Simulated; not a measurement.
# From contact to tunnelling in a linear Na chain, part 2 of 5

Wanted: the passage from contact to tunnelling in a linear Na chain.

DFT PBE, plane waves, PAW; relaxation of a chain's period (the session's first sound run).

So far. Step 2 (Relaxation of atoms and period): The cell's length comes to 3.370 Å with no moment.

## 3. The perfect wire

This step: DFT PBE, plane waves, PAW; channels and complex bands of a perfect chain.

At the relaxed period the Bloch states of the perfect chain are found at each energy: those that move forward count the open channels, and those that decay describe how a disturbance dies away inside the wire itself. An energy step of 0.035 eV is under the 0.039 eV that the program asks for its thermal average at 300 K.

Input file input.yaml:

```yaml
crystal:
  lattice:
    - [7.5, 0.0, 0.0]
    - [0.0, 7.5, 0.0]
    - [0.0, 0.0, 3.3696131779]
  atoms:
    - { symbol: Na, position: [0.5, 0.5, 0.0] }
kpoints:
  mp_grid: { grid: [1, 1, 24] }
scf:
  occupations: { method: fermi_dirac, width: 0.05 }
hamiltonian:
  xc: pbe
output:
  transmission:
    e_range: [-2, 2]
    de: 0.035
    kmesh: [1, 1]
    reduced_basis: true
    leads: [[0, 0]]
```

Command:

```bash
> dft run input.yaml --threads 4 --pin off --max-ram 8192MiB --backend cpu --events-out ev --progress --plain --runs-dir out
```

Numbers of over 12 decimals in the logs are rounded to 6 here.

The log of the run:

```text
[...]
Crystal: 1 atoms, lattice volume = 189.541 Å³
Basis set: ecut = 420 eV, 3715 PW (Γ)
Bands: 9, of which v1, the nominal top of the filled ones, is band 5 counted from 1 (4 counted from 0)
Symmetry: 16 space group operations
[...]
k-points: 13 of 24
[...]
SCF iter   1: F=—  HF=-1485.946001 eV  |F-HF|=—  |Δ(HF+E_count)|=         —  Δρ=9.29e-4  dr2=1.41e-2  ethr=1.77e-3  ⟨swp⟩=5.4  Hψ=729  notcnv=0
[...]
SCF iter   6: F=-1485.946400 eV  HF=-1485.946400 eV  |F-HF|=5.25e-8  |Δ(HF+E_count)|=   1.08e-6  Δρ=2.23e-6  dr2=1.00e-8  ethr=1.11e-9  ⟨swp⟩=4.8  Hψ=487  notcnv=0
SCF 1 converged in 6 iterations: F = -1485.946400 eV  dr2 = 1.00e-8
[...]
transmission: 5 of 30 steps passed
transmission: 10 of 30 steps passed
[...]
transmission: 30 of 30 steps passed
SCF converged after 6 iterations
Free energy (F): -1485.946400 eV
[...]
Internal energy: -1485.940162 eV  (E = F + TS)
E sigma→0 (E₀):  -1485.943281 eV
Entropy (-TS):   -0.006237 eV (-6.237 meV/atom)
Fermi energy:    -2.218510 eV
[...]
--- Band table (eV; the first three rows and the last of 13) ---
[...]
--- Transmission ---
  basis      : 497 plane waves across, 5 finite elements along
  points     : 1, standing for a mesh of 1 x 1
  filling    : by the input's occupations and mesh, since the crystals that have channels conduct as metals do. If one of these is a semiconductor, that mesh has misplaced its level
  energies   : 115 from -2.000000 to 1.990000 eV about the Fermi level, 0.035000 eV apart; the leads are filled to 0.000000 eV, and channels, transmission and decay are at -0.005000 eV
  crystal 0  : Na1, at the sites [0, 0], period 3.3696 Å: whole cells are its period
    offset         : up to 0.0000 Å between an atom of the period and one for which it stands
    filled         : 0.1 meV over the level at which it is neutral
    channels       : 1.000000e0 a spin
    conductance    : 1.3774e14 S/m² at 300 K; may be off by some 0.0 % by where its bands' edges are placed, 0.0 % from the distance to neutral
```

The job ended after 6.3 s (4 threads of Arm Neoverse V1, shared host; peak memory 0.39 GiB; 21 s of CPU time).

In the SCF lines HF is the Harris–Foulkes energy and dr2 the Hartree energy of the density residual, in eV; the loop may stop once dr2 is under the threshold and the program's other checks hold. Hψ counts applications of the Hamiltonian.

This step gave:

| Item | Value |
| --- | --- |
| energy at zero smearing | -1485.9433 eV |
| channels at the energy nearest the Fermi level, one spin | 1 |
| conductance of the lead as this run defines it | 1.0000 G₀ |
| band gap on the path through both edges | 0 eV |

Open channels of the lead, one spin against energy, zero at the Fermi level:

```
energy (eV)  open channels of the lead, one spin
     -0.915                                    0
     -0.810                                    1
     -0.705                                    1
     -0.600                                    1
     -0.495                                    1
     -0.390                                    1
     -0.285                                    1
     -0.215                                    1
     -0.110                                    1
     -0.005                                    1
      0.100                                    1
      0.205                                    1
      0.310                                    1
      0.415                                    1
      0.485                                    1
      0.590                                    1
      0.695                                    1
      0.800                                    1
      0.905                                    1
      1.010                                    1
      1.115                                    1
      1.185                                    1
      1.290                                    1
      1.395                                    1
      1.500                                    1
      1.605                                    1
      1.710                                    1
      1.815                                    1
      1.885                                    1
```

The slowest values at each energy, most degenerate partners merged, listed up to 1.5 1/Å. Im kz of the slowest decaying states against energy, zero at the Fermi level:

```
energy (eV)  decay 1 (Å⁻¹)  decay 2 (Å⁻¹)  decay 3 (Å⁻¹)  decay 4 (Å⁻¹)
    -2.0000          0.541           1.08           1.11           1.19
    -1.7550          0.481           1.05           1.08           1.16
    -1.5100          0.412           1.01           1.06           1.13
    -1.2650          0.329          0.981           1.03           1.10
    -0.9850          0.192          0.941          0.992           1.07
    -0.7400          0.904          0.961           1.04           1.27
    -0.4950          0.866          0.929           1.01           1.24
    -0.2500          0.826          0.896          0.974           1.21
    -0.0050          0.784          0.861          0.941           1.19
     0.2400          0.740          0.825          0.906           1.16
     0.4850          0.693          0.787          0.869           1.13
     0.7650          0.635          0.741          0.826           1.10
     1.0100          0.580          0.698          0.786           1.07
     1.2550          0.519          0.652          0.744           1.04
     1.5000          0.449          0.602          0.700           1.01
     1.7450          0.367          0.547          0.652          0.974
```

By hand: the program gives 1.3774 × 10^14 S/m² over the cell's cross-section of 56.25 Å² = 5.625 × 10^-19 m², so one cell conducts 7.748 × 10^-5 S. Divided by G0 = 2e²/h = 7.748 × 10^-5 S this is 1.000 G0, a resistance of 12.9 kΩ.

At the computed energy nearest the Fermi level there are 1 channel a spin, and the thermal average gives 1.000 G₀.

## 4. Transmission between the leads, stretch of the bond -0.2 Å

This step: DFT PBE, plane waves, PAW; transmission of a junction in a chain.

System of this step: linear Na chain. The cell holds 12 atoms: 12 Na. Its edges and angles: a = 7.500 Å, b = 7.500 Å, c = 40.235 Å, α = 90.0°, β = 90.0°, γ = 90.0°. Vacuum lies along a and b. The structure's axis is c.

The cell is now read as a scatterer between two semi-infinite leads, named by two sites one period apart. The scattering states in its self-consistent potential are matched to the leads' states at each energy. One point across is taken, as for a wire in vacuum.

Input file input.yaml:

```yaml
crystal:
  lattice:
    - [7.5, 0.0, 0.0]
    - [0.0, 7.5, 0.0]
    - [0.0, 0.0, 40.2353581343]
  atoms:
    - { symbol: Na, position: [0.5, 0.5, 0.0] }
    - { symbol: Na, position: [0.5, 0.5, 0.083747563] }
    - { symbol: Na, position: [0.5, 0.5, 0.167495125] }
    - { symbol: Na, position: [0.5, 0.5, 0.251242688] }
    - { symbol: Na, position: [0.5, 0.5, 0.334990251] }
    - { symbol: Na, position: [0.5, 0.5, 0.418737813] }
    - { symbol: Na, position: [0.5, 0.5, 0.497514624] }
    - { symbol: Na, position: [0.5, 0.5, 0.581262187] }
    - { symbol: Na, position: [0.5, 0.5, 0.665009749] }
    - { symbol: Na, position: [0.5, 0.5, 0.748757312] }
    - { symbol: Na, position: [0.5, 0.5, 0.832504875] }
    - { symbol: Na, position: [0.5, 0.5, 0.916252437] }
kpoints:
  mp_grid: { grid: [1, 1, 3] }
scf:
  occupations: { method: fermi_dirac, width: 0.05 }
hamiltonian:
  xc: pbe
output:
  transmission:
    e_range: [-2, 2]
    de: 0.035
    kmesh: [1, 1]
    reduced_basis: true
    leads: [[11, 0]]
  dos: { projected: true, e_range: [-4, 3] }
  write_potential: true
  write_density: true
  volumetric_format: npy
```

The log of the run:

```text
[...]
Crystal: 12 atoms, lattice volume = 2263.239 Å³
Basis set: ecut = 420 eV, 44263 PW (Γ)
Bands: 66, of which v1, the nominal top of the filled ones, is band 54 counted from 1 (53 counted from 0)
Symmetry: 16 space group operations
[...]
k-points: 2 of 3
[...]
SCF iter   1: F=—  HF=-17831.339398 eV  |F-HF|=—  |Δ(HF+E_count)|=         —  Δρ=9.35e-4  dr2=1.75e-1  ethr=1.77e-3  ⟨swp⟩=8.5  Hψ=548  notcnv=0  defer=1
[...]
SCF iter   7: F=-17831.349484 eV  HF=-17831.349484 eV  |F-HF|=1.66e-8  |Δ(HF+E_count)|=   8.14e-7  Δρ=4.43e-7  dr2=1.20e-8  ethr=9.26e-11  ⟨swp⟩=44.5  Hψ=713  notcnv=0
SCF 1 converged in 7 iterations: F = -17831.349484 eV  dr2 = 1.20e-8
[...]
transmission: 51 of 306 steps passed
transmission: 102 of 306 steps passed
[...]
transmission: 306 of 306 steps passed
WARN: The input density's exchange-correlation potential varies sharply where the density is thin. Do not read a vacuum level from v_tot or v_xc, or from such a field of the output density. On a cell that repeats whose density bears no net charge and no dipole along the vacuum's axis use v_es (v_loc + v_h of the components); under efield.dipole_correction with no amplitude use v_es + v_field, which holds any external [...]
SCF converged after 7 iterations
Free energy (F): -17831.349484 eV
[...]
Internal energy: -17831.287559 eV  (E = F + TS)
E sigma→0 (E₀):  -17831.318521 eV
Entropy (-TS):   -0.061925 eV (-5.160 meV/atom)
Fermi energy:    -2.212059 eV
[...]
--- Band table (eV) ---
  k-point 0: bands = [... 50 lower, -2.9597, -2.6897, -2.6766, -2.2185, -2.2091, -1.5719, -1.5620, -0.7644, ... 8 higher]
  k-point 1: bands = [... 50 lower, -2.8938, -2.7984, -2.5471, -2.3903, -2.0174, -1.8014, -1.3146, -1.0460, ... 8 higher]
--- Transmission ---
  basis      : 497 plane waves across, 51 finite elements along
  points     : 1, standing for a mesh of 1 x 1
[...]
crystal 0  : Na1, at the sites [11, 0], period 3.3696 Å, over 40.44 Å; its Hamiltonian steps by up to 0.6 meV
[...]
filled         : 1.3 meV over the level at which it is neutral
    channels       : 1.000000e0 a spin
[...]
junction   : crystal 0 to crystal 0, -1.68 to 35.18 Å
    transmission   : 9.972139e-1 a spin
    error estimate : 2.037811e-4 a spin from the reduction of the transverse basis, at the most 1.067867e-3 at -0.705000 eV
    conductance    : 1.3736e14 S/m² at 300 K (1.3736e14 on every other energy)
    error estimate : 0.0 % from the energy spacing and 0.0 % from band edges of the leads and from resonances (wavevectors taken as independent; lower de), 0.0 % from the reduction of the transverse basis, 0.0 % from the steps of its leads' Hamiltonians or their offsets (lay more layers), 0.0 % from the distance to neutral
    resistance     : 2.0632e-5 Ω µm² beyond half of each lead's own
```

Run time: 24 s. Hardware: 4 threads; peak memory 1.9 GiB.

This step gave:

* energy at zero smearing: -17831.3185 eV
* transmission at the energy nearest the Fermi level, one spin: 0.9972
* step of the lead's Hamiltonian: 0.6 meV
* conductance of the junction: 0.9972 G₀

The transmission, one spin by energy, zero at the Fermi level:

```
energy (eV)  transmission, one spin
     -2.000                       0
     -1.790                       0
     -1.615                       0
     -1.405                       0
     -1.195                       0
     -0.985                       0
     -0.810                   0.833
     -0.600                   0.980
     -0.390                   0.991
     -0.215                   0.995
     -0.005                   0.997
      0.205                   0.997
      0.415                   0.997
      0.590                   0.998
      0.800                   0.999
      1.010                   0.999
      1.185                   1.000
      1.395                   1.000
      1.605                   1.000
      1.815                   0.999
```

Table of open channels of the lead, one spin by energy, zero at the Fermi level:

```
energy (eV)  open channels of the lead, one spin
     -0.985                                    0
     -0.810                                    1
     -0.600                                    1
     -0.390                                    1
     -0.215                                    1
     -0.005                                    1
      0.205                                    1
      0.415                                    1
      0.590                                    1
      0.800                                    1
      1.010                                    1
      1.185                                    1
      1.395                                    1
      1.605                                    1
      1.815                                    1
```

Projected DOS an atom over height of the atomic layer and energy from the Fermi level. Layers: Na Na Na Na Na Na Na Na Na Na Na Na (hydrogen named only where alone); broadened by a Gaussian of 0.15 eV, since few k-points sample the long cell.

Ten even steps from '0' (0.00 states/eV) to '9' (1.33 states/eV), each cell a mean:
```
222222222222
222222222222
322322223223
333333333333
333333333333
444443344444
555454454555
666665566666
999999999999
777778877777
111111111111
000000000000
000000000000
000000000000
000000000000
000000000000
000000000000
000000000000
000000000000
000000000000
000000000000
000000000000
```
Columns: height of the atomic layer (Å) from 6.7e-9 to 36.9; rows upwards: energy from the Fermi level (eV) from -3.98 to 1.47.

By hand: the program gives 1.3736 × 10^14 S/m² over the cell's cross-section of 56.25 Å² = 5.625 × 10^-19 m², so one cell conducts 7.726 × 10^-5 S. Divided by G0 = 2e²/h = 7.748 × 10^-5 S this is 0.997 G0, a resistance of 12.9 kΩ.

The conductance is 0.997 G₀, with 1 channel a spin open in the lead. The lead's Hamiltonian steps by 0.6 meV, which the program lets pass, though it counts in the error estimate.

## 5. Transmission between the leads, stretch of the bond 0.3 Å

The bond is now opened by 0.3 Å, the other bonds kept.

The cell differs from the one that the last finished run ended in (c 40.235 → 40.735 Å).

input.yaml, the sections that differ from step 4:

```yaml
crystal:
  lattice:
    - [7.5, 0.0, 0.0]
    - [0.0, 7.5, 0.0]
    - [0.0, 0.0, 40.7353581343]
  atoms:
    - { symbol: Na, position: [0.5, 0.5, 0.0] }
    - { symbol: Na, position: [0.5, 0.5, 0.082719616] }
    - { symbol: Na, position: [0.5, 0.5, 0.165439232] }
    - { symbol: Na, position: [0.5, 0.5, 0.248158848] }
    - { symbol: Na, position: [0.5, 0.5, 0.330878464] }
    - { symbol: Na, position: [0.5, 0.5, 0.413598079] }
    - { symbol: Na, position: [0.5, 0.5, 0.503682305] }
    - { symbol: Na, position: [0.5, 0.5, 0.586401921] }
    - { symbol: Na, position: [0.5, 0.5, 0.669121536] }
    - { symbol: Na, position: [0.5, 0.5, 0.751841152] }
    - { symbol: Na, position: [0.5, 0.5, 0.834560768] }
    - { symbol: Na, position: [0.5, 0.5, 0.917280384] }
# kpoints, scf, hamiltonian, output: as in step 4
```

The log of the run:

```text
[...]
Crystal: 12 atoms, lattice volume = 2291.364 Å³
Basis set: ecut = 420 eV, 44881 PW (Γ)
Bands: 66, of which v1, the nominal top of the filled ones, is band 54 counted from 1 (53 counted from 0)
Symmetry: 16 space group operations
[...]
k-points: 2 of 3
[...]
SCF iter   1: F=—  HF=-17831.333075 eV  |F-HF|=—  |Δ(HF+E_count)|=         —  Δρ=9.35e-4  dr2=1.78e-1  ethr=1.77e-3  ⟨swp⟩=8.5  Hψ=509  notcnv=0  defer=2
[...]
SCF iter   7: F=-17831.345803 eV  HF=-17831.345803 eV  |F-HF|=2.03e-8  |Δ(HF+E_count)|=   1.38e-6  Δρ=5.75e-7  dr2=2.09e-8  ethr=9.26e-11  ⟨swp⟩=55.0  Hψ=818  notcnv=0
SCF 1 converged in 7 iterations: F = -17831.345803 eV  dr2 = 2.09e-8
[...]
transmission: 51 of 306 steps passed
transmission: 102 of 306 steps passed
[...]
transmission: 306 of 306 steps passed
[...]
SCF converged after 7 iterations
Free energy (F): -17831.345803 eV
[...]
Internal energy: -17831.282774 eV  (E = F + TS)
E sigma→0 (E₀):  -17831.314288 eV
Entropy (-TS):   -0.063029 eV (-5.252 meV/atom)
Fermi energy:    -2.223924 eV
[...]
--- Band table (eV) ---
  k-point 0: bands = [... 50 lower, -2.9510, -2.6941, -2.6736, -2.2336, -2.2179, -1.6030, -1.5850, -0.8108, ... 8 higher]
  k-point 1: bands = [... 50 lower, -2.8901, -2.7959, -2.5512, -2.3978, -2.0343, -1.8229, -1.3474, -1.0845, ... 8 higher]
--- Transmission ---
  basis      : 497 plane waves across, 51 finite elements along
  points     : 1, standing for a mesh of 1 x 1
[...]
filled         : 1.0 meV over the level at which it is neutral
    channels       : 1.000000e0 a spin
[...]
junction   : crystal 0 to crystal 0, -1.68 to 35.68 Å
    transmission   : 9.917927e-1 a spin
[...]
conductance    : 1.3660e14 S/m² at 300 K (1.3659e14 on every other energy)
[...]
resistance     : 6.1182e-5 Ω µm² beyond half of each lead's own
```

The job ended after 22 s (4 threads; peak memory 1.9 GiB; 77 s of CPU time).

This step gave:

| Item | Value |
| --- | --- |
| energy at zero smearing | -17831.3143 eV |
| transmission at the energy nearest the Fermi level, one spin | 0.9918 |
| step of the lead's Hamiltonian | 0.8 meV |
| conductance of the junction | 0.9917 G₀ |

Table of transmission, one spin by energy, zero at the Fermi level:

```
energy (eV)  transmission, one spin
     -2.000                       0
     -1.895                       0
     -1.790                       0
     -1.685                       0
     -1.615                       0
     -1.510                       0
     -1.405                       0
     -1.300                       0
     -1.195                       0
     -1.090                       0
     -0.985                       0
     -0.915                       0
     -0.810                   0.659
     -0.705                   0.902
     -0.600                   0.948
     -0.495                   0.966
     -0.390                   0.975
     -0.285                   0.982
     -0.215                   0.986
     -0.110                   0.990
     -0.005                   0.992
      0.100                   0.992
      0.205                   0.991
      0.310                   0.990
      0.415                   0.991
      0.485                   0.992
      0.590                   0.993
      0.695                   0.995
      0.800                   0.996
      0.905                   0.997
      1.010                   0.997
      1.115                   0.998
      1.185                   0.999
      1.290                   0.999
      1.395                   1.000
      1.500                   1.000
      1.605                   1.000
      1.710                   0.999
      1.815                   0.998
      1.885                   0.995
```

Projected DOS an atom over height of the atomic layer and energy from the Fermi level. Layers: Na Na Na Na Na Na Na Na Na Na Na Na (hydrogen named only where alone); broadened by a Gaussian of 0.15 eV, since few k-points sample the long cell.

Values in states/eV, 22 rows by 12 columns, each cell a mean:
```
0.32 0.31 0.31 0.31 0.32 0.30 0.30 0.32 0.31 0.31 0.31 0.32
0.34 0.33 0.32 0.32 0.35 0.32 0.32 0.35 0.32 0.32 0.33 0.34
0.37 0.43 0.39 0.37 0.43 0.40 0.40 0.43 0.37 0.39 0.43 0.37
0.47 0.46 0.50 0.45 0.47 0.50 0.50 0.47 0.45 0.50 0.46 0.47
0.47 0.42 0.48 0.46 0.43 0.51 0.51 0.43 0.46 0.48 0.42 0.47
0.55 0.57 0.53 0.60 0.51 0.63 0.63 0.51 0.60 0.53 0.57 0.55
0.67 0.65 0.65 0.70 0.59 0.77 0.77 0.59 0.70 0.65 0.65 0.67
0.86 0.82 0.89 0.80 0.84 1.00 1.00 0.84 0.80 0.89 0.82 0.86
1.26 1.31 1.23 1.25 1.43 1.29 1.29 1.43 1.25 1.23 1.31 1.26
1.00 1.01 1.02 1.04 0.98 0.77 0.77 0.98 1.04 1.02 1.01 1.00
0.15 0.15 0.15 0.14 0.12 0.09 0.09 0.12 0.14 0.15 0.15 0.15
0.00 0.00 0.00 0.00 0.00 0.00 0.00 0.00 0.00 0.00 0.00 0.00
0.00 0.00 0.00 0.00 0.00 0.00 0.00 0.00 0.00 0.00 0.00 0.00
0.00 0.00 0.00 0.00 0.00 0.00 0.00 0.00 0.00 0.00 0.00 0.00
0.00 0.00 0.00 0.00 0.00 0.00 0.00 0.00 0.00 0.00 0.00 0.00
0.00 0.00 0.00 0.00 0.00 0.00 0.00 0.00 0.00 0.00 0.00 0.00
0.00 0.00 0.00 0.00 0.00 0.00 0.00 0.00 0.00 0.00 0.00 0.00
0.00 0.00 0.00 0.00 0.00 0.00 0.00 0.00 0.00 0.00 0.00 0.00
0.00 0.00 0.00 0.00 0.00 0.00 0.00 0.00 0.00 0.00 0.00 0.00
0.00 0.00 0.00 0.00 0.00 0.00 0.00 0.00 0.00 0.00 0.00 0.00
0.00 0.00 0.00 0.00 0.00 0.00 0.00 0.00 0.00 0.00 0.00 0.00
0.00 0.00 0.00 0.00 0.00 0.00 0.00 0.00 0.00 0.00 0.00 0.00
```
Columns: height of the atomic layer (Å) from 3.4e-9 to 37.4; rows upwards: energy from the Fermi level (eV) from -3.98 to 1.47.

The conductance is 0.992 G₀, with 1 channel a spin open in the lead. The conductance is 0.99 times that of the last run that gave one. The lead's Hamiltonian steps by 0.8 meV, which the program lets pass, though it counts in the error estimate.

(Part 2 of 5 ends here.)

[Logs are printed without paths, hosts, clocks, repeated set-up lines and the standing remarks that a program may print on its own settings, such as how far it seeks lower states.]

[Hosts, paths, dates, database ids (printed as entryN), source tags and the programs' standing remarks are cut or masked in the printed files.]
